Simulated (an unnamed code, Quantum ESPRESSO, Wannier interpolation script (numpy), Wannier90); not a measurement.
# Do two codes agree on the Hall response of 1T TaS2 monolayer?, part 3 of 3

The same cell of 1T TaS2 monolayer goes through two programs. Which numbers are robust?

unnamed code, and Quantum ESPRESSO with Wannier90; PBE, plane waves, spinors with spin–orbit coupling; Wannier interpolation.

So far. Step 7 (Berry-phase sums): On the meshes from coarse to fine the spin Hall component z:xy at 100 K reads -0.122, -0.108 and -0.110 (hbar/e) e²/h. The value is small, and the last step changes it by about 0.003. Step 8 (Self-consistent run, Quantum ESPRESSO): The run, held to time reversal, converged; its Fermi energy lies at 0.54 eV on this program's zero.

**12. Berry-phase sums**

Level of this step: Wannier interpolation of PBE plane-wave DFT on spinors with spin-orbit coupling, PseudoDojo norm-conserving fully relativistic potentials; rigid bands, intrinsic parts (Wannier interpolation script (numpy)).

The same sums are made on Wannier90's model.

A script takes Wannier90's subspace and gauge as they are, with no iterations of its own, and reads the exact spin matrices. Pairs of states closer than 0.02 eV are damped in the spin and orbital sums (the key broadening serves the optics alone). Meshes are rounded to multiples of the Wannier mesh, and the results are averaged over the point group, which imposes its zeros and equalities. The cell holds 16.2 Å along the normal, vacuum included. Logs give S/cm of that cell; tables and results give the sheet's conductance, and components with a current or field along the normal have no meaning.

The input, berry.in:

```
seed = w
model = wannier90
reduce_mesh = true
fermi_energy = 0.54434
temperature = 100
threads = 4
electrons = 17
meshes = 55 55 1  120 120 1  180 180 1
outer_window = -14.32 21.36
frozen_window = -14.32 3.54
broadening = 0.2
```

Command:

```console
python berry.py berry.in
```

What it wrote:

```text
Wannier interpolation of Berry-phase quantities

 bands 94, functions 28, k-points 25 (5 5 1), neighbours 8
 states in the outer window: 74 to 92; frozen: 22 to 22
 subspace: Omega_I = 33.0173 A^2 [...]; least singular value of the projections 2.69e-01; [...]; share on the trial orbitals 0.9685
 total spread 42.4778 A^2
   n      centre (A)                     spread (A^2)
   1    0.0000    0.0000    8.0850     2.6416
   2    0.0000    0.0000    8.0850     2.6416
   3    0.0000    0.0000    8.0850     1.9060
   4    0.0000    0.0000    8.0850     1.9060
   5    0.0000    0.0000    8.0850     1.3012
   6    0.0000    0.0000    8.0850     1.3012
[...]
sums are averaged over 24 operations of the point group (12 with time reversal)
 Fermi level of the model for 17 electrons at 100 K: 0.5450 eV (+1 meV from the typed one)
 model ready after 1 s

 anomalous Hall conductivity at the Fermi level (S/cm)
   mesh            T = 0: yz          zx          xy    |  T: yz          zx          xy       seconds   points summed
   55   55    1          0.0         0.0         0.0  |         0.0         0.0         0.0       0.9      3025
  120  120    1          0.0         0.0         0.0  |         0.0         0.0         0.0       0.5      1525
  180  180    1          0.0         0.0         0.0  |         0.0         0.0         0.0       0.9      3175
 mesh 55 55 1: spin Hall z:xy x:yz y:zx     -21.3      -9.6     -10.0; orbital      24.8      47.9      39.6; Nernst   0.000   0.000   0.000
 mesh 120 120 1: spin Hall z:xy x:yz y:zx     -21.2      -9.6     -10.0; orbital      24.7      47.9      39.9; Nernst   0.000   0.000   0.000
 mesh 180 180 1: spin Hall z:xy x:yz y:zx     -21.3      -9.6     -10.0; orbital      24.7      47.9      40.3; Nernst   0.000   0.000   0.000
 largest part removed by the averaging on the shifted mesh 55 55 1 (noise of model and mesh): ahc 0, shc 0, ohc 1

 at the Fermi level, T = 100 K: states below 17.000, density of states 1.514 /eV a cell
[...]
plasma energies xx yy zz (eV):    3.353    3.353    0.000
[...]
spin Hall conductivity ((hbar/e) S/cm); rows current, columns field
   x        -1.7        0.0        0.0
             0.0        1.7       -9.6
             0.0       10.0        0.0
   y         0.0        1.7        9.6
             1.7        0.0        0.0
           -10.0        0.0        0.0
   z         0.0      -21.3        0.0
            21.3        0.0        0.0
             0.0        0.0        0.0
 orbital (atom-centred) Hall conductivity ((hbar/e) S/cm); rows current, columns field
   x      -101.7        0.0        0.0
             0.0      101.7       47.9
             0.0      -40.3        0.0
   y         0.0      101.7      -47.9
           101.7        0.0        0.0
            40.3        0.0        0.0
   z         0.0       24.7        0.0
           -24.7        0.0        0.0
             0.0        0.0        0.0
[...]
done after 3 s
```

Elapsed: 3.7 s, on 4 threads of Intel Xeon Platinum 8559C (Emerald Rapids), shared host; peak memory 0.19 GiB.

The model follows the run's bands within 1.5 eV of the Fermi energy to 31 meV r.m.s. and 110 meV at worst, inside the 50 and 400 meV that were set as limits.

On the meshes from coarse to fine the spin Hall component z:xy at 100 K reads -0.089, -0.088 and -0.089 (hbar/e) e²/h. The value is small.

**13. Side by side**

Potentials: PAW in the unnamed code, norm-conserving in Quantum ESPRESSO. Cutoffs 420 and 802.7 eV, self-consistent meshes 7×7×1 and 7×7×1, smearing 0.05 and 0.05 eV.

```
                                              quantity  unnamed  Quantum ESPRESSO
                spin Hall conductivity ((hbar/e) e²/h)    -0.11            -0.089
miss along the path near the Fermi energy, r.m.s. (eV)  0.02702            0.0311
```

The runs together. Spin Hall conductivity against shift of the Fermi energy, zero at the neutral filling; values in (hbar/e) e²/h:

```
shift of the Fermi energy (eV)  unnamed  Quantum ESPRESSO
                         -1.50    0.17             0.151
                         -1.35   0.179             0.179
                         -1.20   0.207             0.229
                         -1.05   0.268             0.284
                         -0.95   0.258             0.238
                         -0.80  -0.026             -0.04
                         -0.65  -0.083            -0.057
                         -0.50  -0.093            -0.062
                         -0.35  -0.075            -0.067
                         -0.20   -0.08            -0.072
                         -0.05  -0.096            -0.082
                          0.00   -0.11            -0.089
                          0.05  -0.164            -0.139
                          0.20  -0.036            -0.103
                          0.35  -0.146            -0.134
                          0.50   -0.15             -0.16
                          0.65  -0.191            -0.238
                          0.80  -0.334            -0.286
                          0.95  -0.342             -0.29
                          1.05  -0.356            -0.303
                          1.20  -0.267            -0.313
                          1.35  -0.162            -0.147
                          1.50   0.051             0.055
```

**14. What came out**

```json
{
 "spin Hall conductivity, the unnamed code": "-0.11 (hbar/e) e²/h",
 "spin Hall conductivity, Quantum ESPRESSO": "-0.089 (hbar/e) e²/h"
}
```

What this shows: The spin Hall conductivities, -0.11 and -0.089, differ by 19 % of the larger, more than the last mesh step of either sum. The cause can lie in the models or in the self-consistent states themselves; these runs don't tell which. In doubt for the unnamed code: the spin Hall value (on the coarsest mesh the averaging over the point group removed a part that isn't small against it). Over the scan the two curves (z:xy) lie furthest apart at a shift of 1.40 eV (-0.052 against 0.033), which is 24 % of the larger curve's peak. Both models are summed by one script on like meshes, so this tests the states and the Wannier functions, not the sum. The spin operators differ too: projected for the unnamed code, exact for Quantum ESPRESSO. The orbital Hall values in the logs, -0.017 and 0.103, use the same shells but different trial orbitals. Only the intrinsic part is computed; wherever there are carriers, scattering adds side-jump and skew parts of either sign.

[Logs and program files are shortened in this print: banners, set-up blocks, solver, clock and traceback lines can be left out without a mark of their own.]

[Logs are printed without paths, hosts, clocks, repeated set-up lines and the standing remarks that a program may print on its own settings, such as how far it seeks lower states.]

[Hosts, paths, dates, database ids (printed as entryN), source tags and the programs' standing remarks are cut or masked in the printed files.]

[Where a cell is said to come from a database of computed structures, the database is the Materials Project.]

[Lattice constants of own cells that a recipe calls measured were typed without a cited source.]

[This study's Quantum ESPRESSO runs used version 7.5.]
